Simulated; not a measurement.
# Molecular dynamics of glassy 77P2O5-23MgO (mol %) (76 atoms), part 3 of 3

Aim: follow glassy 77P2O5-23MgO (mol %) (76 atoms) for a short time with forces from DFT, then look at structure and electrons in the last frame.

Kohn-Sham DFT, RPBE, PAW (set soft_2), plane waves.

The cell: 20 P, 3 Mg and 53 O. The quench rate of 20 K/ps far exceeds what a furnace or splat quench reaches. The network of bonds at the start is that of the classical potential that made the cell. Only the Γ point is sampled, in a cell whose shortest periodic width is 10 Å.

So far, density (g/cm³): step 4 (distances and neighbours late in the run) 2.49.

## Step 5: Single point at the last frame

The last frame is solved once more, with the analyses that the dynamics left out.

Input file input.yaml:

```yaml
crystal:
  lattice:
    - [10.09236, 0.0, 0.0]
    - [0.0, 10.09236, 0.0]
    - [0.0, 0.0, 10.09236]
  atoms:
    - { symbol: P, position: [0.62056, 0.59317, 0.47263] }
    - { symbol: P, position: [0.93407, 0.81098, 0.04456] }
    - { symbol: P, position: [0.36142, 0.8552, 0.75129] }
    - { symbol: P, position: [0.43825, 0.56193, 0.09874] }
    [... 66 atom lines left out ...]
    - { symbol: O, position: [0.91995, 0.72797, 0.91169] }
    - { symbol: O, position: [0.32966, 0.77215, 0.35156] }
    - { symbol: O, position: [0.68623, 0.74141, 0.40899] }
    - { symbol: O, position: [0.64231, 0.20707, 0.10162] }
    - { symbol: O, position: [0.20102, 0.11225, 0.35606] }
    - { symbol: O, position: [0.39943, 0.12638, 0.53705] }
kpoints:
  mp_grid: { grid: [1, 1, 1] }
hamiltonian:
  xc: rpbe
scf:
  occupations: { method: fixed }
output:
  forces: true
  stress: true
  populations: true
  dos:
    method: { smearing: { sigma: 0.15 } }
    de: 0.1
    projected: { site_lists: { Mg: [Mg], O: [O], P: [P] } }
  eigenvalues: true
  write_density: true
  write_potential: true
  volumetric_format: npy
```

The run is started by

```console
> dft run input.yaml --threads 4 --pin off --max-ram 8192MiB --backend cpu --events-out ev --progress --plain --runs-dir out
```

Numbers of over 12 decimals in the logs are rounded to 6 here.

The program printed:

```text
[...]
Crystal: 76 atoms, lattice volume = 1027.965 Å³
Basis set: ecut = 420 eV, 20005 PW (Γ), exchange–correlation on 144×144×144 points (8 copies of the dense FFT grid, shifted against one another)
Bands: 300, of which v1, the nominal top of the filled ones, is band 224 counted from 1 (223 counted from 0)
Symmetry: 1 space group operations
[...]
k-points: 1
[...]
SCF iter   1: F=—  HF=-51142.278029 eV  |F-HF|=—  |Δ(HF+E_count)|=         —  Δρ=5.49e-3  dr2=3.44e-1  ethr=1.77e-3  ⟨swp⟩=6.0  Hψ=1191  notcnv=0  defer=74
[...]
SCF iter  10: F=-51142.216186 eV  HF=-51142.216186 eV  |F-HF|=3.08e-8  |Δ(HF+E_count)|=   5.15e-8  Δρ=2.16e-6  dr2=3.89e-8  ethr=2.23e-11  ⟨swp⟩=28.0  Hψ=3510  notcnv=0
SCF 1 converged in 10 iterations: F = -51142.216186 eV  dr2 = 3.89e-8
[...]
WARN: The input density's exchange-correlation potential varies sharply where the density is thin. Do not read a vacuum level from v_tot or v_xc, or from such a field of the output density. On a cell that repeats whose density bears no net charge and no dipole along the vacuum's axis use v_es (v_loc + v_h of the components); [...]
SCF converged after 10 iterations
Free energy (F): -51142.216186 eV
[...]
Internal energy: -51142.216186 eV  (E = F + TS)
E sigma→0 (E₀):  -51142.216186 eV
Fermi energy:    3.555315 eV
[...]
--- Forces (eV/Å), atoms counted from 1 ---
  atom   1  P      0.05045607     0.66327632     1.29018649
  atom   2  P      0.39374304    -1.97619301     1.10029724
  atom   3  P     -0.83014182     1.73698377    -2.13037933
  atom   4  P      0.17689316     0.02051920    -0.16569285
  atom   5  P      0.39383233    -0.19402258    -0.89159177
  atom   6  P     -0.91680962     0.79675628    -1.60494432
  atom   7  P     -1.35914704     0.00075054    -1.50060640
  atom   8  P     -0.22235245    -1.43401915     0.19307446
  atom   9  P      0.53740246     4.26294065    -0.43018071
  atom  10  P      2.30794635     0.51086996     2.09532379
  atom  11  P      0.37799353     1.71682439     0.42693724
  atom  12  P     -1.04875956     1.86043887     0.89932696
  atom  13  P     -1.01375804    -0.26641614    -0.12303201
  atom  14  P      2.64792763    -0.37984837     0.04528460
[...]
atom  75  O      1.28047996    -0.16617244    -0.05021526
  atom  76  O      0.05351476    -0.06751024    -0.33747392
  max |Σ_I F_I| component: 4.99e-5 eV/Å
--- Stress (GPa, compression-positive) ---
        1.197572      -0.447169       1.094894
       -0.447168       3.886028       1.736311
        1.094892       1.736309       2.722109
  P = ⅓ Tr σ = 2.6019 GPa (26.019 kbar)
--- Band table (eV) ---
[...]
--- Löwdin populations: 76 sites ---
  site symbol       q [e]
     0      P      2.8484
     1      P      2.8115
     2      P      2.8614
[...]
75      O      6.7638
  spilling = 0.017264 (of n_electrons = 448.000000)
```

Elapsed: 15 s, on 4 threads of Arm Neoverse V1, shared host; peak memory 1.2 GiB.

The program notes that the exchange-correlation potential is rough where the density is thin.

Numbers from this run:

```yaml
free_energy: -51142.2162 eV
free_energy_per_atom: -672.9239 eV/atom
scf_cycles: 10
pressure: 2.602 GPa
r_m_s_force_component: 0.9412 eV/Å
longest_force: 4.318 eV/Å
fermi_energy: 3.555 eV
spacing_of_highest_filled_and_lowest_empty_level: 2.01 eV
spilling_of_the_projection: 0.01726
```

Neighbours are counted within 2.11 Å (O-P), 2.58 Å (O-Mg), the cutoffs taken from the dynamics.

Length of the force by element and coordination:

```
element  coordination  atoms  mean length of the force (eV/Å)  spread  least   most
     Mg           all      3                            0.552  0.0596  0.487  0.631
      O           all     53                             1.18   0.644  0.247   3.62
      O             1     13                             1.11   0.434  0.348   1.77
      O             2     40                             1.20   0.697  0.247   3.62
      P           all     20                             2.12   0.878  0.243   4.32
      P             4     19                             2.12   0.900  0.243   4.32
      P             5      1                             2.17       0   2.17   2.17
```

States in the cell by windows of 1 eV, zero at the Fermi level; the larger projections on atomic orbitals stand beside the total:

```
from (eV)  to (eV)  total   O p  P p  O s
      -18      -17    6.3   0.3  1.3  4.6
      -17      -16    0.2   0.0  0.0  0.1
      -16      -15    0.0   0.0  0.0  0.0
      -15      -14    2.0   1.1  0.2  0.3
      -14      -13    5.0   2.9  0.6  0.6
      -13      -12    6.2   3.6  0.9  0.7
      -12      -11    8.9   5.4  1.5  0.8
      -11      -10   11.0   7.0  2.3  0.7
      -10       -9   13.8   9.2  3.3  0.5
       -9       -8    7.0   4.8  1.5  0.4
       -8       -7   11.5   8.2  1.4  1.2
       -7       -6   33.1  25.4  3.1  3.1
       -6       -5   31.7  26.1  2.3  2.3
       -5       -4   41.4  35.6  2.3  2.2
       -4       -3   50.9  45.7  2.1  1.7
       -3       -2   41.6  38.4  1.5  0.7
       -2       -1   38.5  36.0  1.3  0.3
       -1        0   13.9  13.2  0.3  0.1
        0        1    1.4   1.3  0.0  0.0
        1        2    0.6   0.1  0.1  0.1
        2        3    2.4   0.5  0.4  0.4
        3        4    4.2   0.8  0.8  0.7
        4        5    8.9   1.8  2.4  1.2
```

With fixed occupations the program's Fermi level is the highest filled level; weight inside the gap is the broadening of levels at its edges.

Between -26 and -18 eV lie 99 more states.

The stored curve holds about 424 of the 448 electrons; the rest, give or take the few that broadening carries across the Fermi level, lie in deeper levels below its range.

The levels nearest the highest filled one (over half full), pooled over k-points and spins:

```
level less the highest filled one (eV)  occupation
                                -0.883           2
                                -0.793           2
                                -0.691           2
                                -0.518           2
                                -0.349           2
                                     0           2
                                  2.01           0
                                  2.95           0
                                  3.65           0
                                  3.92           0
                                  4.51           0
                                  4.59           0
```

Electrostatic potential energy in the ac plane at fractional y = 0.320, with atoms of P and Mg and O within 0.2 Å of it. With pseudopotentials it is smooth inside the atoms' cores, unlike the true potential.

Ten even steps from '_' (-39 eV) to '@' (10 eV), each cell a mean:
```
@@@@%%**....++@@@@@@@@@@@@@@@@@@@@@@@@@@@@@@@@@@@@@@@@@@
@@@@@@++____::%%@@@@@@@@@@@@@@@@@@@@@@@@@@@@@@@@@@@@@@@@
@@@@@@##--::++@@@@@@@@@@@@@@@@@@@@@@@@@@@@@@@@@@@@@@@@@@
@@@@@@@@%%%%@@@@@@@@@@@@@@@@@@@@@@@@@@@@@@@@@@@@@@@@@@@@
@@@@@@@@@@@@@@@@@@@@@@@@@@@@@@@@@@@@@@@@@@@@@@@@@@@@@@@@
@@@@@@@@@@@@@@@@@@@@@@@@@@@@@@@@@@@@@@@@@@@@##**%%@@@@@@
@@@@@@@@@@@@@@@@@@@@@@@@@@@@@@@@@@@@@@@@@@%%--..++%%@@@@
@@@@@@@@@@@@@@@@@@@@@@@@@@@@@@@@@@@@@@@@@@%%==--**%%@@@@
@@@@@@@@@@@@@@@@@@@@@@@@@@@@@@@@@@@@@@@@@@@@%%%%%%%%@@@@
@@@@@@@@@@%%%%@@@@@@@@@@@@@@@@@@@@@@@@@@@@@@@@@@%%%%@@@@
@@%%%%@@%%%%%%%%@@@@@@@@@@@@@@@@@@@@@@@@@@@@@@@@@@@@@@@@
@@@@%%@@%%######%%@@@@@@@@@@@@@@@@@@@@@@@@@@@@@@@@@@@@@@
@@@@@@@@%%%%**----##@@@@@@@@@@@@@@@@@@@@@@@@@@@@@@@@@@@@
@@@@@@@@@@%%::____--@@@@@@@@@@@@@@@@@@@@@@@@@@@@@@@@@@@@
@@@@@@@@@@%%==____==%%@@@@%%@@@@@@@@@@@@@@@@@@@@@@@@@@@@
@@@@@@@@@@@@%%**++##%%%%++--++%%%%%%%%++==##@@%%%%%%%%@@
%%@@@@@@@@@@%%##****####--..--++++**==____::%%##++==**##
%%@@@@@@@@@@%%######%%%%##++==..____..____--##++____..**
%%@@@@@@@@%%====##%%%%@@%%##==______..++**%%##==____..**
%%@@@@@@%%++....**@@@@@@@@%%++..____--##%%%%%%**==--++##
@@@@%%%%%%**----##@@@@@@@@%%##++--==**%%@@@@%%%%####%%%%
@@%%%%########%%@@@@@@@@@@@@%%%%%%%%%%@@@@@@@@@@%%@@@@@@
@@%%##**++##%%@@@@@@@@@@@@@@@@@@@@@@@@@@@@@@@@@@@@@@@@@@
@@@@%%****##%%@@@@@@@@@@@@@@@@@@@@@@@@@@@@@@@@@@@@@@@@@@
```
Columns run along a (10.1 Å; values clipped at the 3rd and 97th percentile), rows up along c (10.1 Å). Atoms in or near the plane, at fractional coordinates: P at (0.59, 0.22), Mg at (0.89, 0.24), O at (0.71, 0.29), O at (0.18, 0.93), O at (0.27, 0.42).

Valence density in the ac plane at fractional y = 0.320, with atoms of P and Mg and O within 0.2 Å of it. It is the smooth field of the valence electrons, not physical close to the nuclei.

Ten steps, logarithmic in the rise over the least value, from '_' (0 e/Å³) to '@' (15 e/Å³), each cell a mean:
```
__..::==**##++::..______________________________________
____::++##%%**--..______....____________________________
____..==****++::__________..____________________________
______::----::..________________________________________
__________________________________________....::..______
________________________________________..::==++--::____
________________..______________________..==****++::..__
______________......____________________..--++**==::..__
____..______....::....____________________..----::..____
..::::..............________________________....________
::----::::........____________________________________..
::----::::::::--::..____________________________________
..........::==****==..__________________________________
________..--**%%##**::..________________________________
__________::++####++::..::--::..____..::::..____________
__________..--====--::--++**++--..::--++++==::__________
__________....::::::::--**##**==----++####**--..--==::__
__________..::::::....::==++====::==++####**--==%%@@##..
________..--++++--::....::::----..::======--::==%%@@##::
..____..::++####++::______..::--::::--::::......==++--..
::......::==****==..______..::------::....________....::
::::::::::::----::__________..::::::....____________..::
::::::::::::::..________________......______________..::
....::--====--..______________________________________..
```
Columns run along a (10.1 Å), rows up along c (10.1 Å). Atoms in or near the plane, at fractional coordinates: P at (0.59, 0.22), Mg at (0.89, 0.24), O at (0.71, 0.29), O at (0.18, 0.93), O at (0.27, 0.42).

Local excerpt of 13 atoms (numbers count through the whole input) about O51, which has 1 bonded neighbour where the commonest count for O is 2; x, y, z are measured from there.

```
atom      x      y      z  distance (Å)  bonds     Fx     Fy  Fz (eV/Å)
 O51   0.00   0.00   0.00          0.00      1   1.24  -0.22       1.20
  P3   0.88   0.08   1.20          1.49      4  -0.83   1.74      -2.13
 O43  -0.02   0.64   2.45          2.53      2  -0.37   0.53       0.67
 O42   1.97   1.38   1.08          2.63      2  -0.82  -0.68       0.64
 O37  -2.53   0.02   0.96          2.71      2  -0.13   1.07      -0.35
 O64   1.75  -0.97   1.83          2.71      2   0.75  -2.01       0.30
 O72   0.56  -0.76  -2.84          2.99      1  -0.28  -1.08      -0.33
 O25   2.75   0.68  -1.09          3.03      2   0.69  -0.36      -1.54
 P11   2.29   1.99  -0.34          3.05      4   0.38   1.72       0.43
 O32  -1.39  -2.05   1.87          3.10      2   0.51  -0.57       0.14
 P18  -2.77   1.54   0.46          3.20      4  -0.62  -1.82       0.42
 O68  -2.63   1.49  -1.08          3.21      2   0.42  -0.25      -0.46
 O76   1.26   2.81  -0.96          3.23      1   0.05  -0.07      -0.34
```

The column of bonds counts only the pairs O-P within 2.11 Å, O-Mg within 2.58 Å; other neighbours, such as metal atoms beside each other in a compound, aren't counted, and periodic images can show an atom twice.

## Step 6: Summary of results

- mean temperature, second half: 317.8 K
- temperature swing, second half: 35.34 K
- free energy per atom: -672.9239 eV/atom
- pressure: 2.602 GPa
- r.m.s. force component: 0.9412 eV/Å
- gap (highest filled to lowest empty level): 2.01 eV
- wall time of the 3 DFT runs: 45 min

What this shows: Over the second half of 480 fs the temperature averages 318 K, falling from about 359 to 289 K (means over the first and last quarter of that half). The count of bonds goes from 95 in the first frame to 93 in the last, by one set of cutoffs: 2 pairs passed out of them and 0 came within. The run spans 0.48 ps, too short for its means to be equilibrium values. Counting bonds as in the table, all Mg atoms have 4, 75 % of O atoms have 2 and 95 % of P atoms have 4 bonded neighbours. 53 % of the oxygens bridge two formers (P) and 47 % are non-bridging. Between filled and empty levels lie 2.01 eV (at Γ alone); a semilocal functional tends to put such gaps too low. In a disordered cell it changes from sample to sample, and tail or defect levels can set it.

Caveats: The network of bonds at the start is that of the classical potential that made the cell; in DFT 2 of its 95 bonded pairs passed out of the cutoffs and 0 came within them. The pressure of 2.6 GPa is that of one thermal frame at a volume set beforehand, without the kinetic term.

[Logs are printed without paths, hosts, clocks, repeated set-up lines and the standing remarks that a program may print on its own settings, such as how far it seeks lower states.]

[Hosts, paths, dates, database ids (printed as entryN), source tags and the programs' standing remarks are cut or masked in the printed files.]
